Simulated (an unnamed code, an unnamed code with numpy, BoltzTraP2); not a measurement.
## LaAuSe2 (invented, alpha-NaFeO2 type): Seebeck coefficient, 600 K against p-type doping, fitted and tested on a withheld row

System: LaAuSe2 (invented, alpha-NaFeO2 type), 1 Au, 1 La and 2 Se in the cell, space group R-3m. Cell as run: a = 6.174, b = 6.174, c = 6.174 Å, angles 42.1, 42.1, 42.1°, 4 atoms. From the study “LaAuSe2 (invented, alpha-NaFeO2 type): band edges, effective masses and transport”.

Method: DFT PBEsol, scalar-relativistic, plane waves, PAW (unnamed code). Settings shared by all rows: cutoff 420 eV. At 300 K and 1e18 cm⁻³ the holes give a Lorenz number of 2.27e-8 V²/K², against 1.86e-8 for one parabolic band: non-parabolic or further bands raise it, and so does an edge that the interpolation resolves poorly, so the value is rough. At 300 K and 1e18 cm⁻³ the electrons give a Lorenz number of 2.48e-8 V²/K², against 1.86e-8 for one parabolic band: non-parabolic or further bands raise it, and so does an edge that the interpolation resolves poorly, so the value is rough. Semilocal functionals usually give gaps that are too small, and light masses that are too light along with them. Spin–orbit coupling is left out, which can shift and split bands of the heavier elements.

Boltzmann transport in rigid bands with a constant relaxation time, without phonon drag. Mean of the diagonal.

Computed values, one withheld:

| p-type doping (cm⁻³) | Seebeck coefficient, 600 K (μV/K) |
| --- | --- |
| 1.000e17 | 38.5 |
| 1.000e18 | 656.9 |
| 3.000e18 | 643.1 |
| 1.000e19 | ? |
| 3.000e19 | 456.8 |
| 1.000e20 | 355.1 |
| 3.000e20 | 265.3 |
| 1.000e21 | 173.4 |

Fit the rows given and predict the Seebeck coefficient, 600 K at p-type doping = 1.000e19 cm⁻³.

**Law.** For a non-degenerate semiconductor the Seebeck coefficient moves by (k/e) ln 10 = 198 μV/K for each decade of carriers, a straight line in log10 n. Only rows with |S| over 200 μV/K (a picked bound, near the onset of degeneracy) and past any maximum of |S| are used. In symbols, S = c0 + c1 log10 n, with Seebeck coefficient, 600 K in μV/K.

**Fit.** Least squares on 4 rows: the means are 19.6077 for log10 n and 430.075 for the value; the sums about the means are Sxx = 2.20515 and Sxy = -417.012. So c1 = Sxy/Sxx = -189.108 and c0 = 430.075 − c1 × 19.6077 = 4138.07.

| p-type doping (cm⁻³) | log10 n | computed | fit | computed − fit |
| --- | --- | --- | --- | --- |
| 3.000e18 | 18.477 | 643.1 | 643.92 | -0.82 |
| 3.000e19 | 19.477 | 456.8 | 454.81 | 1.99 |
| 1.000e20 | 20 | 355.1 | 355.91 | -0.81 |
| 3.000e20 | 20.477 | 265.3 | 265.71 | -0.41 |

The slope is -189 μV/K a decade, 95 % of the non-degenerate 198.

**Prediction.** At p-type doping = 1.000e19 cm⁻³, log10 n = 19, so the law predicts 545.02 μV/K. The computed value is 549.9 μV/K, 4.88 above the prediction (0.9 % of it). The row lies between fitted rows, so this is an interpolation. The miss is 4.2 times the rms residual of the fit, 1.17.

Wall times in the study that this comes from, which may hold more runs than are used here (unnamed code, PBEsol, LaAuSe2, 4 atoms, cutoff 420 eV), all on 2 threads of Arm Neoverse V2, shared host:

| run | k-mesh | dense mesh | runs | wall time |
| --- | --- | --- | --- | --- |
| SCF | 6×6×6 | – | 1 | 3.8 s |
| cell relaxation | 9×9×9 | – | 3 | 18 to 85 s each |
| SCF, dense-mesh levels and bands, from a saved state | 9×9×9 | 18×18×18 | 1 | 37 s |
| SCF and states at listed k-points, from a saved state | 9×9×9 | – | 3 | 9.9 to 20 s each |

[Hosts, paths, dates, database ids (printed as entryN), source tags and the programs' standing remarks are cut or masked in the printed files.]
